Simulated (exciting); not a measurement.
**Core excitons at the N K edge of GaN**

Wanted: the near-edge spectrum and the bound core excitons at the N K edge of GaN.

Main program and level: exciting sodium; X-ray absorption, core-level Bethe-Salpeter equation, exchange and statically screened direct term, Tamm-Dancoff, all-electron LAPW+lo LDA.

## Step 1: Set-up

The structure is cubic, space group F-43m (No. 216). Conventional cell: a = 4.507 Å, b = 4.507 Å, c = 4.507 Å, α = 90.00°, β = 90.00°, γ = 90.00°. Ga has 4 N at 1.95 Å nearest. N has 4 Ga at 1.95 Å nearest. Farther neighbours and most contacts between anions are not listed.

Coordinates:

```xyz
2
Lattice="0.0000 2.2535 2.2535 2.2535 0.0000 2.2535 2.2535 2.2535 0.0000" Properties=species:S:1:pos:R:3 pbc="T T T"
Ga    0.0000    0.0000    0.0000
N     1.1268    1.1268    1.1268
```

Differences between curves are given as r.m.s. difference over r.m.s. height.

## Step 2: The self-consistent potential

The species files are the program's own, with muffin-tin radii set in the input.

input.xml

```
<input>
  <title>GaN</title>
  <structure speciespath="." autormt="false" epslat="1.0e-5">
    <crystal>
      <basevect>0.0000000000 4.2584989691 4.2584989691</basevect>
      <basevect>4.2584989691 0.0000000000 4.2584989691</basevect>
      <basevect>4.2584989691 4.2584989691 0.0000000000</basevect>
    </crystal>
    <species speciesfile="Ga.xml" rmt="2.074">
      <atom coord="0.0000000000 0.0000000000 0.0000000000"/>
    </species>
    <species speciesfile="N.xml" rmt="1.504">
      <atom coord="0.2500000000 0.2500000000 0.2500000000"/>
    </species>
  </structure>
  <groundstate do="fromscratch" xctype="LDA_PW" ngridk="6 6 6" rgkmax="7" gmaxvr="14" nempty="8" swidth="0.001" maxscl="100" epsengy="1e-5"/>
</input>
```

Run with:

```
$ OMP_NUM_THREADS=1 mpirun -n 2 exciting
```

Numbers of over 12 decimals in the logs are rounded to 6 here.

Output:

```text
EXCITING SODIUM started
********************************************************************************
* Ground-state run starting from atomic densities                              *
********************************************************************************
+ Starting initialization                                                      +
[... lattice and species ...]
 Spin treatment                             :    spin-unpolarised
 Number of Bravais lattice symmetries       :      48
[...]
valence-band maximum at    1      0.0000  0.0000  0.0000
     conduction-band minimum at    1      0.0000  0.0000  0.0000
+ Self-consistent loop stopped                                                 +
 STATE.OUT is written
********************************************************************************
* Groundstate module stopped                                                   *
********************************************************************************
 Total time spent (seconds)                 :        15.27
| EXCITING SODIUM stopped                                                      =
[key lines of the parts left out:]
Total energy                               :     -1995.76916597
Fermi energy                               :         0.24862480
```

Run time: 16 s. Hardware: 2 MPI ranks of Arm Neoverse V1, shared host.

The mesh shows a gap of 1.73 eV. Core levels (Dirac, from the valence top):

```
atom  level  energy (eV)
  Ga  2s1/2      -1253.2
  Ga  2p1/2      -1110.0
  Ga  2p3/2      -1082.4
  Ga  3s1/2       -141.2
  Ga  3p1/2        -94.9
  Ga  3p3/2        -91.3
   N  1s1/2       -371.9
```

## Step 3: A richer basis for the empty states

Each species file gets more local orbitals, built from u and its energy derivative at 0.15 Ha and u at 0.9 Ha.

input.xml is that of step 2.

SPECIES.xml, added lines

```
<lo l="L">  <!-- L = 0, 1, 2 -->
  <wf matchingOrder="0" trialEnergy="0.1500" searchE="false"/>
  <wf matchingOrder="1" trialEnergy="0.1500" searchE="false"/>
  <wf matchingOrder="0" trialEnergy="0.9000" searchE="false"/>
</lo>
```

Run with:

```
$ OMP_NUM_THREADS=1 mpirun -n 2 exciting
```

Output:

```text
EXCITING SODIUM started
********************************************************************************
* Ground-state run starting from atomic densities                              *
********************************************************************************
+ Starting initialization                                                      +
[... lattice and species ...]
 Spin treatment                             :    spin-unpolarised
 Number of Bravais lattice symmetries       :      48
[...]
valence-band maximum at    1      0.0000  0.0000  0.0000
     conduction-band minimum at    1      0.0000  0.0000  0.0000
+ Self-consistent loop stopped                                                 +
 STATE.OUT is written
********************************************************************************
* Groundstate module stopped                                                   *
********************************************************************************
 Total time spent (seconds)                 :        16.42
| EXCITING SODIUM stopped                                                      =
[key lines of the parts left out:]
Total energy                               :     -1995.76946488
Fermi energy                               :         0.24893614
```

It took 18 s on 2 MPI ranks.

Against the first ground state the total energy moves by -4 meV an atom and the gap by 0.00 eV.

## Step 4: Screening, kernels and BSE for N atom 2

The absorber has 4 Ga at 1.95 Å (tetrahedral, site symmetry -43m).

input.xml, as its differences from that of step 3:

```diff
@@ -15,3 +15,20 @@
   </structure>
-  <groundstate do="fromscratch" xctype="LDA_PW" ngridk="6 6 6" rgkmax="7" gmaxvr="14" nempty="8" swidth="0.001" maxscl="100" epsengy="1e-5"/>
+  <groundstate do="skip" xctype="LDA_PW" ngridk="6 6 6" rgkmax="7" gmaxvr="14" nempty="8" swidth="0.001" maxscl="100" epsengy="1e-5"/>
+  <xs xstype="BSE" ngridk="6 6 6" ngridq="6 6 6" vkloff="0.097 0.273 0.493" rgkmax="7" nempty="15" gqmax="3" lmaxapwwf="5" lmaxemat="2" broad="0.01654" tevout="true">
+    <energywindow intv="13.286 14.903" points="439"/>
+    <screening screentype="full" nempty="30"/>
+    <BSE xas="true" xasspecies="2" xasatom="1" xasedge="K" bsetype="singlet" nstlxas="1 11"/>
+    <qpointset>
+      <qpoint>0 0 0</qpoint>
+    </qpointset>
+    <plan>
+      <doonly task="xsgeneigvec"/>
+      <doonly task="writepmatxs"/>
+      <doonly task="scrgeneigvec"/>
+      <doonly task="scrwritepmat"/>
+      <doonly task="screen"/>
+      <doonly task="scrcoulint"/>
+      <doonly task="exccoulint"/>
+    </plan>
+  </xs>
 </input>
```

input.xml for the last start (plan only)

```
  <plan>
    <doonly task="bse"/>
  </plan>
```

Run with:

```
$ OMP_NUM_THREADS=1 mpirun -n 2 exciting
$ OMP_NUM_THREADS=2 exciting
```

Output:

```text
| EXCITING SODIUM started for task xsgeneigvec ( 301)                          =
One-shot GS runs for BSE calculations
One-shot GS runs for k+qmt/2 grids
Info(xsgeneigvec): Generating eigenvectors for Q-point      1
Info(xsgeneigvec): Generation of eigenvectors finished
| EXCITING SODIUM started for task writepmatxs ( 320)                          =
Info(writepmatxs): Momentum matrix elements finished
| EXCITING SODIUM started for task scrgeneigvec ( 401)                         =
One-shot GS runs for BSE calculations
One-shot GS runs for k+qmt/2 grids
[...]
Info(setup_bse_block): Setting up RR part of hamiltonian
Info(setup_bse_block): Singlet spin state
Info(bse): Diagonalizing RR Hamiltonian (TDA)
Info(bse): Invoking Lapack routine ZHEEVR
      4752 eigen solutions found in the interval:
         i1=       1 i2=    4752
Info(bse): Writing excition energies and oscillator strengths to text file.
Info(makespectrum_dist): Making spectrum using formula for coupling with time reversed AR basis.
Info(makespectrum_dist): Using formalism for vanishing momentum transfer.
Info(writederived): Writing quantities derived from the macroscopic dielectric function.
Info(bselauncher): Spectrum finished for iqmt=  1
Info(bselauncher): All done for BSE type singlet
```

Run time: 24 min. Hardware: 2 MPI ranks.

Wall time by task: xsgeneigvec 11 s, writepmatxs 14 s, scrgeneigvec 8.8 s, scrwritepmat 2.8 s, screen 4.3 min, scrcoulint 13 min, exccoulint 4.6 min, bse 87 s.

The N K spectrum of N atom 2 (energy from the Kohn–Sham onset, core level to the lowest empty state found on the meshes used, 373.54 eV; the ground-state mesh sets it, and the shifted mesh has its lowest transition 0.54 eV above it; Im ε scaled to the maximum of the singlet run; cut below the end of the band set):

```
E (eV)  Im ε
  -2.5  0.02
  -2.0  0.03
  -1.5  0.04
  -1.0  0.05
  -0.5  0.07
   0.0  0.12
   0.5  0.22
   1.0  0.42
   1.5  0.76
   2.0  1.00
   2.5  0.91
   3.0  0.81
   3.5  0.76
   4.0  0.73
   4.5  0.72
   5.0  0.56
   5.5  0.38
   6.0  0.31
   6.5  0.31
   7.0  0.48
   7.5  0.48
   8.0  0.35
   8.5  0.30
   9.0  0.27
   9.5  0.24
  10.0  0.20
  10.5  0.16
  11.0  0.15
  11.5  0.14
  12.0  0.12
  12.5  0.10
  13.0  0.09
  13.5  0.08
  14.0  0.06
  14.5  0.05
  15.0  0.06
  15.5  0.08
  16.0  0.10
  16.5  0.12
  17.0  0.12
  17.5  0.10
  18.0  0.09
  18.5  0.10
```

Maxima (height): 2.0 eV (1.00) and 7.2 eV (0.52).

The Hamiltonian has 4752 rows. The lowest groups of eigenvalues and the brightest ones, on the scale above (the program counts from the shifted mesh's onset, 0.54 eV higher). Core spinors bring spin-forbidden partners, so dark means forbidden by spin or by symmetry, and the shifted mesh splits states that symmetry would keep together:

```
energy (eV)  states within 10 meV  relative strength
      0.106                     2              0.039
      0.537                     2               0.10
      0.777                     2               0.16
      0.931                     2               0.19
      1.091                     2               0.20
      1.243                     2               0.18
      1.343                     1               0.41
      1.624                     3               1.00
      1.902                     2               0.33
      1.934                     1               0.49
      2.019                     1               0.58
      4.703                     2               0.42
      7.091                     2               0.91
```

## Step 5: Independent particles

input.xml, as its differences from that of step 4:

```diff
@@ -19,3 +19,3 @@
     <screening screentype="full" nempty="30"/>
-    <BSE xas="true" xasspecies="2" xasatom="1" xasedge="K" bsetype="singlet" nstlxas="1 11"/>
+    <BSE xas="true" xasspecies="2" xasatom="1" xasedge="K" bsetype="IP" nstlxas="1 11"/>
     <qpointset>
@@ -24,9 +24,3 @@
     <plan>
-      <doonly task="xsgeneigvec"/>
-      <doonly task="writepmatxs"/>
-      <doonly task="scrgeneigvec"/>
-      <doonly task="scrwritepmat"/>
-      <doonly task="screen"/>
-      <doonly task="scrcoulint"/>
-      <doonly task="exccoulint"/>
+      <doonly task="bse"/>
     </plan>
```

Run with:

```
$ OMP_NUM_THREADS=2 exciting
```

Output:

```text
| EXCITING SODIUM started for task bse ( 445)                                  =
Info(bselauncher): Init time:    0.555434
Info(bselauncher): Setting up and diagonalizing BSE Hamiltonian.
Info(bselauncher): Using momentum transfer vectors from list :   1 to  1
Info(bselauncher): Distributing qmt-points over   1 processes.
Info(bselauncher): BSE type: IP
Info(bselauncher): Momentum transfer list index: iqmt=  1
Info(bselauncher): Momentum transfer: vqmtl=   0.000   0.000   0.000
Info(bse): Inspecting occupations...
Info(setranges_modxs): Number of non-reduced k-points:      216
[...]
highest unoccupied state:  20
  Opening gap with a scissor of:      0.000/H      0.000/eV
Info(select_transitions): Number of participating transitions:    4752
Info(bse): Selecting transitions...
Info(bse):bsegap (eV):   374.074950
Info(bse): IP requested, nothing much to do
Info(bse): Writing excition energies and oscillator strengths to text file.
Info(makespectrum_dist): Making spectrum using formula for coupling with time reversed AR basis.
Info(makespectrum_dist): Using formalism for vanishing momentum transfer.
Info(writederived): Writing quantities derived from the macroscopic dielectric function.
Info(bselauncher): Spectrum finished for iqmt=  1
Info(bselauncher): All done for BSE type IP
```

Run time: 1.5 s. Hardware: 2 threads.

Maxima (height): 5.8 eV (0.79), 8.3 eV (0.63), 9.7 eV (0.55) and 17.5 eV (0.15). Against the singlet run the r.m.s. difference is 75 %. Moving the earlier curve by +3.6 eV leaves 38 %. The highest maximum lies at 5.8 eV (0.79), against 2.0 eV (1.00).

## Step 6: Exchange alone

input.xml, as its differences from that of step 5:

```diff
@@ -19,3 +19,3 @@
     <screening screentype="full" nempty="30"/>
-    <BSE xas="true" xasspecies="2" xasatom="1" xasedge="K" bsetype="IP" nstlxas="1 11"/>
+    <BSE xas="true" xasspecies="2" xasatom="1" xasedge="K" bsetype="RPA" nstlxas="1 11"/>
     <qpointset>
```

Run with:

```
$ OMP_NUM_THREADS=2 exciting
```

Output:

```text
| EXCITING SODIUM started for task bse ( 445)                                  =
Info(bselauncher): Init time:    0.557056
Info(bselauncher): Setting up and diagonalizing BSE Hamiltonian.
Info(bselauncher): Using momentum transfer vectors from list :   1 to  1
Info(bselauncher): Distributing qmt-points over   1 processes.
Info(bselauncher): BSE type: RPA
Info(bselauncher): Momentum transfer list index: iqmt=  1
Info(bselauncher): Momentum transfer: vqmtl=   0.000   0.000   0.000
Info(bse): Inspecting occupations...
Info(setranges_modxs): Number of non-reduced k-points:      216
[...]
Info(setup_bse_block): Setting up RR part of hamiltonian
Info(setup_bse_block): Using RPA approximation
Info(bse): Diagonalizing RR Hamiltonian (TDA)
Info(bse): Invoking Lapack routine ZHEEVR
      4752 eigen solutions found in the interval:
         i1=       1 i2=    4752
Info(bse): Writing excition energies and oscillator strengths to text file.
Info(makespectrum_dist): Making spectrum using formula for coupling with time reversed AR basis.
Info(makespectrum_dist): Using formalism for vanishing momentum transfer.
Info(writederived): Writing quantities derived from the macroscopic dielectric function.
Info(bselauncher): Spectrum finished for iqmt=  1
Info(bselauncher): All done for BSE type RPA
```

Wall time 87 s (2 threads).

Maxima (height): 5.8 eV (0.76), 8.3 eV (0.62), 9.9 eV (0.57) and 17.5 eV (0.16). Against the independent-particle run the r.m.s. difference is 5 %. The highest maximum lies at 5.8 eV (0.76), against 5.8 eV (0.79).

## Step 7: Direct term alone

input.xml, as its differences from that of step 6:

```diff
@@ -19,3 +19,3 @@
     <screening screentype="full" nempty="30"/>
-    <BSE xas="true" xasspecies="2" xasatom="1" xasedge="K" bsetype="RPA" nstlxas="1 11"/>
+    <BSE xas="true" xasspecies="2" xasatom="1" xasedge="K" bsetype="triplet" nstlxas="1 11"/>
     <qpointset>
```

Run with:

```
$ OMP_NUM_THREADS=2 exciting
```

Output:

```text
| EXCITING SODIUM started for task bse ( 445)                                  =
Info(bselauncher): Init time:    0.557227
Info(bselauncher): Setting up and diagonalizing BSE Hamiltonian.
Info(bselauncher): Using momentum transfer vectors from list :   1 to  1
Info(bselauncher): Distributing qmt-points over   1 processes.
Info(bselauncher): BSE type: triplet
Info(bselauncher): Momentum transfer list index: iqmt=  1
Info(bselauncher): Momentum transfer: vqmtl=   0.000   0.000   0.000
Info(bse): Inspecting occupations...
[...]
Info(setup_bse_block): Setting up RR part of hamiltonian
Info(setup_bse_block): Triplet spin state
Info(bse): Diagonalizing RR Hamiltonian (TDA)
Info(bse): Invoking Lapack routine ZHEEVR
      4752 eigen solutions found in the interval:
         i1=       1 i2=    4752
Info(bse): Writing excition energies and oscillator strengths to text file.
Info(makespectrum_dist): Making spectrum using formula for coupling with time reversed AR basis.
Info(makespectrum_dist): Using formalism for vanishing momentum transfer.
Info(writederived): Writing quantities derived from the macroscopic dielectric function.
Info(bselauncher): Spectrum finished for iqmt=  1
Info(bselauncher): All done for BSE type triplet
```

Run time: 90 s. Hardware: 2 threads.

(Continued in part 2 of 2.)

[Banner, clock and machine lines of the logs are left out without a mark of their own.]

[Logs are printed without paths, hosts, clocks, repeated set-up lines and the standing remarks that a program may print on its own settings, such as how far it seeks lower states.]

[Hosts, paths, dates, database ids (printed as entryN), source tags and the programs' standing remarks are cut or masked in the printed files.]
